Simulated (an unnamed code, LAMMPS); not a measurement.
# 33Li2O-67Al2O3 (mol %) with crystalline order left by the classical run (65 atoms): cost and accuracy of settings, part 2 of 2

One fixed geometry of 33Li2O-67Al2O3 (mol %) with crystalline order left by the classical run (65 atoms) is solved on a ladder of settings. A setting counts as converged where the r.m.s. difference of forces stays under 1 % of the r.m.s. force.

unnamed code; Kohn-Sham DFT, PBE, PAW (set soft_2), plane waves.

The cell: 10 Li, 20 Al and 35 O. The quench rate of 50 K/ps is orders of magnitude faster than experiment. The starting topology of bonds comes from the classical model. Sampling is at Γ alone, for a cell whose shortest periodic width is 8 Å.

So far. Step 11 (Functional PBEsol): Forces differ from the reference by 40 meV/Å r.m.s., 4.8 % of their size; the pressure by -4.6 GPa and the gap by -0.11 eV. It took 22 s and 9 cycles; the reference's time can't be set against it, since the two runs asked for unlike analyses. Step 13 (Changed: scf.lower_state_search = "off" and …): Forces differ from the reference by 127 meV/Å r.m.s., 15 % of their size.

**15. The reference in detail**

The comparisons rest on this run, so its electronic structure is set out here.

Neighbours are counted within 2.49 Å (O-Al), 2.58 Å (O-Li).

Length of the force by element and coordination:

| element | coordination | atoms | mean length of the force (eV/Å) | spread | least | most |
| --- | --- | --- | --- | --- | --- | --- |
| Al | all | 20 | 1.59 | 0.743 | 0.420 | 3.43 |
| Al | 4 | 3 | 1.15 | 0.542 | 0.420 | 1.71 |
| Al | 6 | 17 | 1.66 | 0.748 | 0.600 | 3.43 |
| Li | all | 10 | 0.828 | 0.324 | 0.408 | 1.59 |
| Li | 4 | 1 | 0.700 | 0 | 0.700 | 0.700 |
| Li | 5 | 4 | 0.917 | 0.145 | 0.761 | 1.15 |
| Li | 6 | 5 | 0.782 | 0.425 | 0.408 | 1.59 |
| O | all | 35 | 1.24 | 0.575 | 0.362 | 2.85 |
| O | 4 | 12 | 1.32 | 0.445 | 0.618 | 2.15 |
| O | 5 | 18 | 1.32 | 0.648 | 0.362 | 2.85 |
| O | 6 | 5 | 0.759 | 0.242 | 0.419 | 1.03 |

Löwdin charges by element and coordination (they lack the spilled electrons, 0.040 e an atom on average):

```csv
element,coordination,atoms,mean charge (e),spread,least,most
Al,all,20,1.25,0.0434,1.18,1.37
Al,4,3,1.32,0.0496,1.25,1.37
Al,6,17,1.23,0.0255,1.18,1.28
Li,all,10,0.829,0.0148,0.806,0.857
Li,4,1,0.816,0,0.816,0.816
Li,5,4,0.831,0.0162,0.806,0.850
Li,6,5,0.83,0.0137,0.820,0.857
O,all,35,-0.874,0.0483,-1.01,-0.801
O,4,12,-0.861,0.0393,-0.935,-0.801
O,5,18,-0.882,0.0541,-1.01,-0.806
O,6,5,-0.874,0.038,-0.924,-0.810
```

States in the cell by windows of 1 eV, zero at the Fermi level; the larger projections on atomic orbitals stand beside the total:

| from (eV) | to (eV) | total | O p | Al p |
| --- | --- | --- | --- | --- |
| -18 | -10 | 0.0 | 0.0 | 0.0 |
| -10 | -9 | 0.9 | 0.6 | 0.0 |
| -9 | -8 | 19.0 | 14.1 | 1.3 |
| -8 | -7 | 27.3 | 20.9 | 3.4 |
| -7 | -6 | 28.9 | 23.1 | 3.6 |
| -6 | -5 | 27.1 | 23.0 | 2.5 |
| -5 | -4 | 41.3 | 38.2 | 1.7 |
| -4 | -3 | 43.3 | 41.4 | 0.8 |
| -3 | -2 | 22.2 | 21.6 | 0.2 |
| -2 | 2 | 0.0 | 0.0 | 0.0 |
| 2 | 3 | 2.0 | 0.1 | 0.1 |
| 3 | 4 | 2.0 | 0.1 | 0.2 |
| 4 | 5 | 3.9 | 0.5 | 1.3 |

The curve was stored every 0.10 eV, coarse against its broadening of 0.08 eV, so these counts are rough.

Between -26 and -18 eV lie 70 more states.

The stored curve holds about 280 of the 300 electrons; the rest, give or take the few that broadening carries across the Fermi level, lie in deeper levels below its range.

The levels nearest the highest filled one (over half full), pooled over k-points and spins:

| level less the highest filled one (eV) | occupation |
| --- | --- |
| -0.533 | 2 |
| -0.504 | 2 |
| -0.371 | 2 |
| -0.298 | 2 |
| -0.099 | 2 |
| 0 | 2 |
| 4.28 | 0 |
| 5.45 | 0 |
| 6.99 | 0 |
| 7.05 | 0 |
| 7.33 | 0 |
| 7.47 | 0 |

Electrostatic potential energy in the bc plane at fractional x = 0.088, with atoms of Li and Al and O within 0.2 Å of it. With pseudopotentials it is smooth inside the atoms' cores, unlike the true potential.

Ten even steps from '_' (-38 eV) to '@' (12 eV), each cell a mean:
```
::++##****##++--==%%%%%%%%%%++--**##**++**##--
%%##********##%%@@@@%%%%%%@@@@%%%%**********%%
%%##**####++##@@@@@@%%####%%@@@@##++##%%****%%
%%##**####++##@@@@@@##++++##@@@@%%****##****%%
++****++****####%%@@##++++##@@%%####**++**####
__::**######--..--%%%%####%%##::..==%%%%%%%%::
__..**%%%%##..__..##@@@@@@@@++____::%%@@@@##::
::==########--..--%%@@@@@@@@##::..==%%%%@@%%++
%%##******######%%@@@@@@@@@@@@%%********##%%%%
%%****####**%%@@@@@@@@@@@@@@@@@@##******++##%%
%%****%%##++##@@@@@@@@@@@@@@@@@@****%%##++##%%
%%##********%%@@@@@@@@@@@@@@@@@@##**####++##%%
--++******####**##@@@@@@@@@@##++******++**%%++
__::##%%%%%%--..::**%%%%@@##::__::######%%##..
__::##%%%%%%::____++%%%%@@##::__::%%@@@@@@##..
--++######%%==::--##%%%%@@@@++--**@@@@@@@@@@++
%%##**++++**%%%%%%@@@@@@@@@@@@@@@@%%####%%@@@@
%%****####++##@@@@@@@@@@@@@@@@@@@@**====**%%@@
%%****####++##@@@@@@@@@@@@@@@@@@@@**----**%%@@
%%##++**++**%%@@@@@@@@@@@@@@@@@@@@##++++##@@@@
++**##****##**==**%%%%%%%%%%**++##@@%%%%%%%%**
__--##%%%%##::__..**%%%%%%**..__--%%@@@@@@**..
__::##%%%%##..__..**%%%%%%**..__::%%%%%%%%++__
```
Columns run along b (8.3 Å; values clipped at the 3rd and 97th percentile), rows up along c (8.3 Å). Atoms in or near the plane, at fractional coordinates: Li at (0.81, 0.19), Al at (0.81, 0.52), Al at (0.83, 0.88), Al at (0.15, 0.20), Al at (0.16, 0.86), Al at (0.15, 0.54), O at (0.00, 0.02), O at (0.33, 0.36), O at (0.65, 0.03), O at (0.69, 0.71), O at (0.66, 0.37), O at (0.01, 0.72), O at (0.01, 0.38), O at (0.32, 0.03) and more.

Valence density in the bc plane at fractional x = 0.088, with atoms of Li and Al and O within 0.2 Å of it. It is the smooth field of the valence electrons, not physical close to the nuclei.

Ten even steps from '_' (0.0 e/Å³) to '@' (7.0 e/Å³), each cell a mean:
```
==::________::==::..______..::--::________..--
..____________________________________________
______________________________________________
______________________....____________________
::..________......____::::____......________..
##++..____..--**==..________..==**--______..==
@@**..____..**@@**..________::##@@==..____..++
==--..____..==**==..________..==**--________::
..__________......____________......__________
______________________________________________
______________________________________________
______________________________________________
--::________..::..__________..::::__________::
%%++..______--##++..______..++##==..______..++
@@++..____..++@@##::______..++%%++..______..**
==::________::++==..________::==::__________::
______________....____________________________
____________________________________==--______
__________________________________..****______
____________________________________....______
::..________..--::__________::::..__________::
##==..____..==%%++..______..++##==..______..**
@@++..____..++@@**::______::**%%++..______::##
```
Columns run along b (8.3 Å), rows up along c (8.3 Å). Atoms in or near the plane, at fractional coordinates: Li at (0.81, 0.19), Al at (0.81, 0.52), Al at (0.83, 0.88), Al at (0.15, 0.20), Al at (0.16, 0.86), Al at (0.15, 0.54), O at (0.00, 0.02), O at (0.33, 0.36), O at (0.65, 0.03), O at (0.69, 0.71), O at (0.66, 0.37), O at (0.01, 0.72), O at (0.01, 0.38), O at (0.32, 0.03) and more.

Mean Löwdin charges: Al +1.25, Li +0.83, O -0.87 e (they miss 0.87 % of the electrons, so they add up to more than the cell's charge).

**16. Local order**

Bonds and neighbours are counted at the geometry of the runs.

Density 3.43 g/cm³, 8.715 Å³ an atom.

Pair distribution functions g(r), in bins of 0.2 Å:

```
r (Å)  total   O-O  O-Al  O-Li  Al-Al  Al-Li  Li-Li
 1.60   0.04  0.00  0.12  0.00   0.00   0.00   0.00
 1.80   2.06  0.00  5.28  1.70   0.00   0.00   1.28
 2.00   2.08  0.00  4.04  4.47   0.00   0.00   0.00
 2.20   0.43  0.00  0.48  1.48   0.00   0.25   0.00
 2.40   0.28  0.24  0.17  0.69   0.00   0.20   0.77
 2.60   1.05  2.79  0.00  0.00   0.16   1.95   1.92
 2.80   1.98  4.14  0.00  0.00   4.00   3.92   1.17
 3.00   1.08  1.94  0.04  0.29   2.02   2.54   1.05
 3.20   0.75  0.30  0.56  0.94   1.77   1.33   1.30
 3.40   1.19  0.13  2.17  1.78   0.99   0.59   0.00
 3.60   0.93  0.28  1.62  1.45   0.26   0.36   0.71
 3.80   0.39  0.81  0.07  0.22   0.53   0.47   0.00
 4.00   0.49  0.76  0.12  0.44   0.63   0.70   1.39
```

Bonds by pair of elements; cutoffs follow the first minimum of g(r), held within bounds set by covalent radii, and pairs that aren't listed don't count as bonded:

| pair A-B | cutoff (Å) | bonds | mean length (Å) | spread (Å) | shortest (Å) | B about A | A about B |
| --- | --- | --- | --- | --- | --- | --- | --- |
| O-Al | 2.49 | 114 | 1.92 | 0.14 | 1.70 | 3.26 | 5.7 |
| O-Li | 2.58 | 54 | 2.06 | 0.16 | 1.79 | 1.54 | 5.4 |

How many atoms have how many bonded neighbours:

```
element  mean   4   5   6
     Al   5.7   3   0  17
     Li   5.4   1   4   5
      O   4.8  12  18   5
```

Oxygen atoms by the number of network formers (Si, P, Ge, B, Al, As, Ga) bound to them:

```
network formers bound to O  O atoms  per cent
                         0        0         0
                         1        0         0
                         2        4      11.4
                         3       20      57.1
                         4        9      25.7
                         5        2       5.7
```

Network units: each former by its oxygen neighbours and how many of them bridge to another former:

```
former  O neighbours  bridging O  atoms
    Al             4           4      3
    Al             6           6     17
```

For some of the pairs, g(r) has its first main peak near 2.8 Å (O-O), 1.9 Å (O-Al), 2.0 Å (O-Li), 2.8 Å (Al-Al) and 2.8 Å (Al-Li). Counting bonds as in the table, 85 % of Al atoms have 6, 50 % of Li atoms have 6 and 51 % of O atoms have 5 bonded neighbours. 11 % of the oxygens bridge two formers (Al) and 0 % are non-bridging; 57 % join three; 26 % join four; 6 % join five. The commonest Al unit has 6 oxygens, 6 of them shared with other formers (17 of 20 atoms).

Local excerpt of 10 atoms (numbers count through the whole input) about O39, which has 6 bonded neighbours where the commonest count for O is 5; x, y, z are measured from there.

```
atom      x      y      z  distance (Å)  bonds  Löwdin charge (e)     Fx     Fy  Fz (eV/Å)
 O39   0.00   0.00   0.00          0.00      6              -0.89   0.56   0.06       0.72
Al14   0.10  -1.43  -1.22          1.88      6               1.20   0.90  -0.03      -0.48
Al21   0.21   1.33  -1.31          1.88      6               1.28   1.00   1.34       0.54
Al18  -0.04   1.23   1.47          1.92      6               1.18   0.72   0.95       0.28
 Li5  -2.03  -0.05   0.23          2.04      6               0.82  -0.65   0.08      -0.26
 Li3  -0.14  -1.55   1.40          2.10      5               0.83  -0.72  -0.24       0.87
 Li9   2.14  -0.15   0.27          2.16      5               0.85  -0.08   0.55      -0.65
 O54  -0.11   0.10  -2.53          2.53      5              -0.81  -0.52  -2.54      -0.47
 O64   0.03   2.63   0.02          2.63      5              -0.81  -1.24  -0.88       0.52
 O45   2.02  -1.51  -1.26          2.82      4              -0.87   0.57   0.72       0.87
```

The column of bonds counts only the pairs O-Al within 2.49 Å, O-Li within 2.58 Å; other neighbours, such as metal atoms beside each other in a compound, aren't counted, and periodic images can show an atom twice.

**17. Outcome**

| Item | Value |
| --- | --- |
| free energy per atom | -503.7347 eV/atom |
| pressure | 7.281 GPa |
| r.m.s. force component | 0.8297 eV/Å |
| gap (highest filled to lowest empty level) | 4.283 eV |
| wall time of the 10 DFT runs | 26 min |

**Reading.** No finished run tests a higher cutoff or a denser k-mesh on its own, so convergence there is open. Of the numerical variants, support functions high (0.091 %) and support functions low (0.099 %) stay within 1 % of the reference; cutoff 350 eV (1.6 %) lies over 1 %. Among the changes of functional, dispersion, potentials or spin set against this reference, functional HSE06 moves the forces most, by 93 meV/Å r.m.s. (11 %). At 65 atoms the fastest of the runs at a preset level, support functions low, takes roughly 16 times the time of plane waves (whose run also made extra analyses, so the like-for-like ratio is larger), in 11 SCF cycles against 9. Differences between support functions and plane waves include what basis error the plane-wave run still has. The gap changes by +1.69 eV with HSE06.

The highest filled and lowest empty levels differ by 4.28 eV (at Γ alone); a semilocal functional tends to put such gaps too low. In a disordered cell it changes from sample to sample, and tail or defect levels can set it. Counting bonds as in the table, 85 % of Al atoms have 6, 50 % of Li atoms have 6 and 51 % of O atoms have 5 bonded neighbours. 11 % of the oxygens bridge two formers (Al) and 0 % are non-bridging; 57 % join three; 26 % join four; 6 % join five.

What to keep in mind: The force components of 0.83 eV/Å r.m.s. come partly from thermal motion and partly from the difference between the classical potential and DFT. The stress is far from hydrostatic: its diagonal is 0.2, 10.3, 11.3 GPa, compression counted positive. The pressure of 7.3 GPa is that of one thermal frame, in which the classical model's bond lengths enter as well as the volume, without the kinetic term. Charged cells carry a uniform neutralising background, with no correction for images.

Measured cost of this study's runs, whether or not they are used above (Li2Al4O7, 65 atoms):

| program | run | level | charge | k-mesh | cutoff | hardware | wall time |
| --- | --- | --- | --- | --- | --- | --- | --- |
| unnamed code | SCF and DOS | PBE | 0 | 1×1×1 | 420 eV | 4 threads of Arm Neoverse N1, shared host | 12 s |
| unnamed code | SCF and DOS | HSE06 | 0 | 1×1×1 | 420 eV | 4 threads of Arm Neoverse N1, shared host | 2.7 min |
| unnamed code | SCF and DOS | PBE, high-accuracy support functions | 0 | 1×1×1 | 631 eV | 4 threads of Arm Neoverse N1, shared host | 18 min |
| unnamed code | SCF and DOS | – | 0 | 1×1×1 | 420 eV | 4 threads of Arm Neoverse N1, shared host | 15 s |
| unnamed code | SCF and DOS | revPBE | 0 | 1×1×1 | 420 eV | 4 threads of Arm Neoverse N1, shared host | 8.6 s |
| unnamed code | SCF and DOS | PBE, low-accuracy support functions | 0 | 1×1×1 | 420 eV | 4 threads of Arm Neoverse N1, shared host | 3.3 min |
| unnamed code | SCF and DOS | PBE | 0 | 1×1×1 | 350 eV | 4 threads of Arm Neoverse N1, shared host | 7.7 s |
| unnamed code | SCF and DOS | PBE | 0 | 1×1×1 | 1240 eV | 4 threads of Arm Neoverse N1, shared host | 35 s |
| unnamed code | SCF and DOS | PBEsol | 0 | 1×1×1 | 420 eV | 4 threads of Arm Neoverse N1, shared host | 22 s |
| unnamed code | SCF and DOS | PBE | +1 | 1×1×1 | 420 eV | 4 threads of Arm Neoverse N1, overloaded host | 43 s |

[Logs are printed without paths, hosts, clocks, repeated set-up lines and the standing remarks that a program may print on its own settings, such as how far it seeks lower states.]

[Hosts, paths, dates, database ids (printed as entryN), source tags and the programs' standing remarks are cut or masked in the printed files.]
